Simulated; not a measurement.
# Quasiparticle gap of ZrSeS (1T monolayer (Janus)), part 2 of 2

How far does one-shot GW move the PBE gap of ZrSeS (1T monolayer (Janus))?

PBE, then G0W0 on it, plane waves, PAW. Known limits of the many-body steps: finite bands, screening cutoff and k mesh; no spin-orbit coupling in G0W0; screening cutoff under 40 eV in some runs; crude mesh.

So far. Step 2 (Bands along the symmetry lines): Over mesh and path the gap is 0.751 eV, from k = Γ to k = (0.500, 0.000, 0.000). The least direct gap found is 1.256 eV, at k = Γ. The program's warnings for this run: xc potential rough in thin density. Step 3 (One-shot GW): Over 5 of 7 irreducible mesh points the G0W0 gap is 1.723 eV, from k = Γ to k = (0.000, -0.500, 0.000). The PBE gap of this run on the mesh is 0.751 eV.

In doubt: masses and optical values from hybrid runs of this build are listed as unsure (in some of the runs), which bears on the screening that GW takes from such a start.

## (4) Spin-orbit coupling in PBE

This run has two-component orbitals with spin-orbit coupling.

This step: DFT, PBE with spin-orbit coupling, plane waves, PAW; PAW set soft_1.

File input.yaml:

```yaml
crystal:
  lattice:
    - [3.7477856942, 0.0, 0.0]
    - [-1.8738928471, 3.2456776191, 0.0]
    - [0.0, 0.0, 29.2]
  atoms:
    - { symbol: Zr, position: [0.0, 0.0, 0.504270718] }
    - { symbol: S, position: [0.3333333333, 0.6666666667, 0.551681759] }
    - { symbol: Se, position: [0.6666666667, 0.3333333333, 0.448318241] }
  periodic: [true, true, false]
kpoints:
  mp_grid: { grid: [9, 9, 1] }
  band_path:
    path:
      - [0, 0, 0]
      - [0.5, 0, 0]
      - [0.3333333333333, 0.3333333333333, 0]
      - [0, 0, 0]
    npoints: 10
hamiltonian:
  xc: pbe
  pseudopotentials: { kind: paw_fr, paw: { folder: soft_1 } }
scf:
  occupations: { method: fermi_dirac, width: 0.02 }
  n_extra_bands: 10
magnetization:
  noncollinear: true
  spin_orbit: true
output:
  eigenvalues: true
  write_density: true
  write_potential: true
  elf: true
  volumetric_format: npy
```

Command:

```bash
> dft run input.yaml --threads 4 --pin off --max-ram 17510MiB --backend cpu --events-out ev --progress --plain --runs-dir out
```

Numbers of over 12 decimals in the logs are rounded to 6 here.

The program printed:

```text
[...]
non-collinear run that drives no moment, with spin-orbit: no starting moment large enough to seed its density (crystal.atoms[].spin), no starting occupations that ask for one, no magnetisation constraint and no magnetic field, so the semilocal B_xc is pinned to zero
Crystal: 3 atoms, lattice volume = 355.192 Å³
Basis set: ecut = 420 eV, 6973 PW (Γ)
Bands: 44, of which v1, the nominal top of the filled ones, is band 34 counted from 1 (33 counted from 0)
Symmetry: 6 space group operations + 6 with time reversal
[...]
k-points: 12 of 81 (time reversal used)
Projection manifold: j_resolved (fully-relativistic pseudo-atomic orbitals)
[...]
SCF iter   1: F=—  HF=-10561.097071 eV  |F-HF|=—  |Δ(HF+E_count)|=         —  Δρ=2.04e-2  dr2=2.40e0  dr2_m=0.00e0 (ungated)  ethr=3.10e-3  |M|=0.00e0 ∫|m|=0.00e0 μB  |m|>n=0.0e0 m-floor=0.0e0 τ_xc=0.0e0  β_m=0.30  ⟨swp⟩=15.5  Hψ=4006  notcnv=0  defer=2
[...]
SCF iter  11: F=-10560.419390 eV  HF=-10560.419390 eV  |F-HF|=6.24e-9  |Δ(HF+E_count)|=   1.59e-7  Δρ=2.19e-6  dr2=1.29e-8  dr2_m=0.00e0 (ungated)  ethr=2.94e-10  |M|=0.00e0 ∫|m|=0.00e0 μB  |m|>n=0.0e0 m-floor=0.0e0 τ_xc=0.0e0  ⟨swp⟩=18.7  Hψ=2891  notcnv=0
SCF 1 converged in 11 iterations: F = -10560.419390 eV  dr2 = 1.29e-8
[...]
SCF converged after 11 iterations
Magnetization: |M| = 0.0000 μB,  M = (+0.0000, +0.0000, +0.0000) μB
Absolute magnetization: 0.0000 μB (∫|m|)
  site 0: m = (+0.0000, +0.0000, +0.0000) μB, |m| = 0.0000 μB  (R = 1.06 Å)
  site 1: m = (+0.0000, +0.0000, +0.0000) μB, |m| = 0.0000 μB  (R = 1.06 Å)
  site 2: m = (+0.0000, +0.0000, +0.0000) μB, |m| = 0.0000 μB  (R = 1.12 Å)
Free energy (F): -10560.419390 eV
[...]
Internal energy: -10560.419390 eV  (E = F + TS)
E sigma→0 (E₀):  -10560.419390 eV
Fermi energy:    -5.453359 eV
[...]
--- Band table (eV; the first three rows and the last of 12) ---
  k-point 0: bands = [... 30 lower, -5.9839, -5.9839, -5.7696, -5.7696, -4.6168, -4.6168, -4.6116, -4.6116, ... 6 higher]
  k-point 1: bands = [... 30 lower, -6.7214, -6.5040, -6.2233, -6.2005, -4.5401, -4.5345, -4.1970, -4.1964, ... 6 higher]
  k-point 2: bands = [... 30 lower, -6.7727, -6.7038, -6.5240, -6.4865, -4.7330, -4.7218, -3.6134, -3.6085, ... 6 higher]
  k-point 11: bands = [... 30 lower, -7.8917, -7.8062, -7.7400, -7.7002, -3.9200, -3.9130, -3.4234, -3.3491, ... 6 higher]
  ° read free of the cell's end (the report's vacuum.weakly_bound_levels)
```

It took 42 s on 4 threads of Arm Neoverse V1, shared host; peak memory 1.6 GiB.

Numbers from this step:

| Quantity | Value |
| --- | --- |
| filled bands | 34 |
| gap | 0.6490 eV |
| valence top at | Γ |
| conduction bottom at | M |
| least direct gap | 1.153 eV |
| cell height | 29.20 Å |
| thickness between outer atoms | 3.018 Å |
| ionisation potential (top face) | 5.748 eV |
| electron affinity (top face) | 5.099 eV |

Over mesh and path the gap is 0.649 eV, from k = Γ to k = (0.500, 0.000, 0.000). The least direct gap found is 1.153 eV, at k = Γ. PBE+SOC against PBE: 0.649 − 0.751 = −0.102 eV. The runs also differ in mesh (6×6×1 and 9×9×1), so how much of this comes from spin-orbit coupling alone is not known. The program's warnings for this run: xc potential rough in thin density.

## (5) Side by side

Each gap is the least one over the points named; times are wall times on shared hosts, not benchmarks. A G0W0 time includes the run's own self-consistent start. Rows marked * are further runs, not shown as steps, whose inputs differ from the G0W0 step on the same start in the columns given; solver thresholds can differ too. Symmetry makes (0.500, 0.000, 0.000) and (0.000, -0.500, 0.000) one point.

```csv
level,mesh,"files, cutoff","bands summed, screening",points,gap (eV),valence top,conduction bottom,least direct gap (eV),time
PBE,6×6×1,"soft_1 PAW, 420 eV",-,mesh and path,0.751,Γ,"(0.500, 0.000, 0.000)",1.256,5.2 s
PBE+SOC,9×9×1,"soft_1 PAW, 420 eV",-,mesh and path,0.649,Γ,"(0.500, 0.000, 0.000)",1.153,42 s
G0W0@PBE*,6×6×1,"soft_1 PAW, 420 eV","130, 27 eV",5 of 7 irreducible mesh points,1.614,Γ,"(0.000, -0.500, 0.000)",2.260,30 s
G0W0@PBE*,6×6×1,"soft_1 PAW, 420 eV","337, 54 eV",5 of 7 irreducible mesh points,1.630,Γ,"(0.000, -0.500, 0.000)",2.255,2.3 min
G0W0@PBE,6×6×1,"soft_1 PAW, 420 eV","705, 90 eV",5 of 7 irreducible mesh points,1.723,Γ,"(0.000, -0.500, 0.000)",2.337,11 min
G0W0@PBE*,9×9×1,"soft_1 PAW, 420 eV","337, 54 eV",9 of 12 irreducible mesh points,1.741,Γ,"(0.000, 0.444, 0.000)",2.341,8.2 min
G0W0@PBE*,3×3×1,"soft_1 PAW, 420 eV","337, 54 eV",all 3 irreducible mesh points,1.367,Γ,"(0.000, 0.333, 0.000)",1.847,36 s
```

## (6) Results

| Property | Result |
| --- | --- |
| PBE gap over mesh and path | 0.751 eV, from k = Γ to k = (0.500, 0.000, 0.000) |
| G0W0@PBE gap over 5 of 7 irreducible mesh points | 1.723 eV, from k = Γ to k = (0.000, -0.500, 0.000) |
| PBE+SOC gap over mesh and path | 0.649 eV |
| GW settings | 6×6×1 mesh, 688 empty bands, screening to 90 eV, PAW set soft_1 files |
| known limits | finite bands, screening cutoff and k mesh; no spin-orbit coupling in G0W0; screening cutoff under 40 eV in some runs; crude mesh |

**Reading.** Over 5 of 7 irreducible mesh points the G0W0 gap is 1.723 eV, from k = Γ to k = (0.000, -0.500, 0.000). The PBE gap of this run on the mesh is 0.751 eV. The two states that bound the G0W0 gap lie that far apart at the start, so the correction of the gap is 1.723 − 0.751 = +0.972 eV. The valence state moves by −6.346 − (−5.878) = −0.468 eV and the conduction state by −4.622 − (−5.128) = +0.506 eV, on the run's own scale; with 130 bands the edge states move by +0.078 and +0.941 eV, so the split between the edges depends on the bands and cutoff. Both edges that PBE shows over mesh and path lie at k points where levels were corrected. Levels at other points were not corrected, so a lower G0W0 gap elsewhere in the zone is not ruled out. From 130 bands and 27 eV to 705 bands and 90 eV the gap moves by 1.723 − 1.614 = +0.109 eV (rung by rung 1.614, 1.630, 1.723 eV); bands and screening cutoff rise together, so their parts are not told apart. A line in one over the bands through the two highest rungs gives 1.723 + (1.723 − 1.630) × 337 / (705 − 337) = 1.808 eV, and through the pair below 1.630 + (1.630 − 1.614) × 130 / (337 − 130) = 1.640 eV. The two differ by 0.168 eV, not under the 0.030 eV asked, so the law does not hold well over these rungs and the limit is not known. With the 9×9×1 mesh in place of the 6×6×1 mesh and all else as in the G0W0@PBE row with 337 bands, the gap differs by 1.741 − 1.630 = +0.111 eV, and that of the start by 0.780 − 0.751 = +0.029 eV; an edge lies at another k point, so this need not be the shift of one pair of states. With the 3×3×1 mesh in place of the 6×6×1 mesh and all else as in the G0W0@PBE row with 337 bands, the gap differs by 1.367 − 1.630 = −0.263 eV, and that of the start by 0.828 − 0.751 = +0.077 eV; an edge lies at another k point, so this need not be the shift of one pair of states. G0W0 on other starts in this series, not shown as steps and not all at these settings: 2.072 eV on HSE06 (6×6×1, soft_1 PAW, 337 bands, 54 eV). PBE+SOC against PBE: 0.649 − 0.751 = −0.102 eV. The runs also differ in mesh (6×6×1 and 9×9×1), so how much of this comes from spin-orbit coupling alone is not known. What spin-orbit coupling does to the G0W0 levels was not computed, so no sum with the G0W0 gap is formed. The G0W0 runs are scalar-relativistic. G0W0 is shown with one set of atomic data (soft_1 PAW), so the error from the files is not known here. A screening cutoff under 40 eV is crude: G0W0@PBE with 130 bands at 27 eV. The 3×3×1 mesh is crude for this cell: the images of its supercell lie only 11 Å apart. Failed or unusable runs on PBE in this series, left out of the table: G0W0@PBE (6×6×1 mesh, soft_1 PAW files, 420 eV, 1265 empty bands) reached its time limit after 25 min.

[Paths, hosts, dates, memory and timing lines, banners, echoed tables and standing remarks are left out of the program output.]

[Logs are printed without paths, hosts, clocks, repeated set-up lines and the standing remarks that a program may print on its own settings, such as how far it seeks lower states.]

[Runs of the session that timed out or met a known fault of the program may be left out.]

[Cells called generated may have been cut or substituted from an entry of the Crystallography Open Database or the Materials Project.]

[Hosts, paths, dates, database ids (printed as entryN), source tags and the programs' standing remarks are cut or masked in the printed files.]
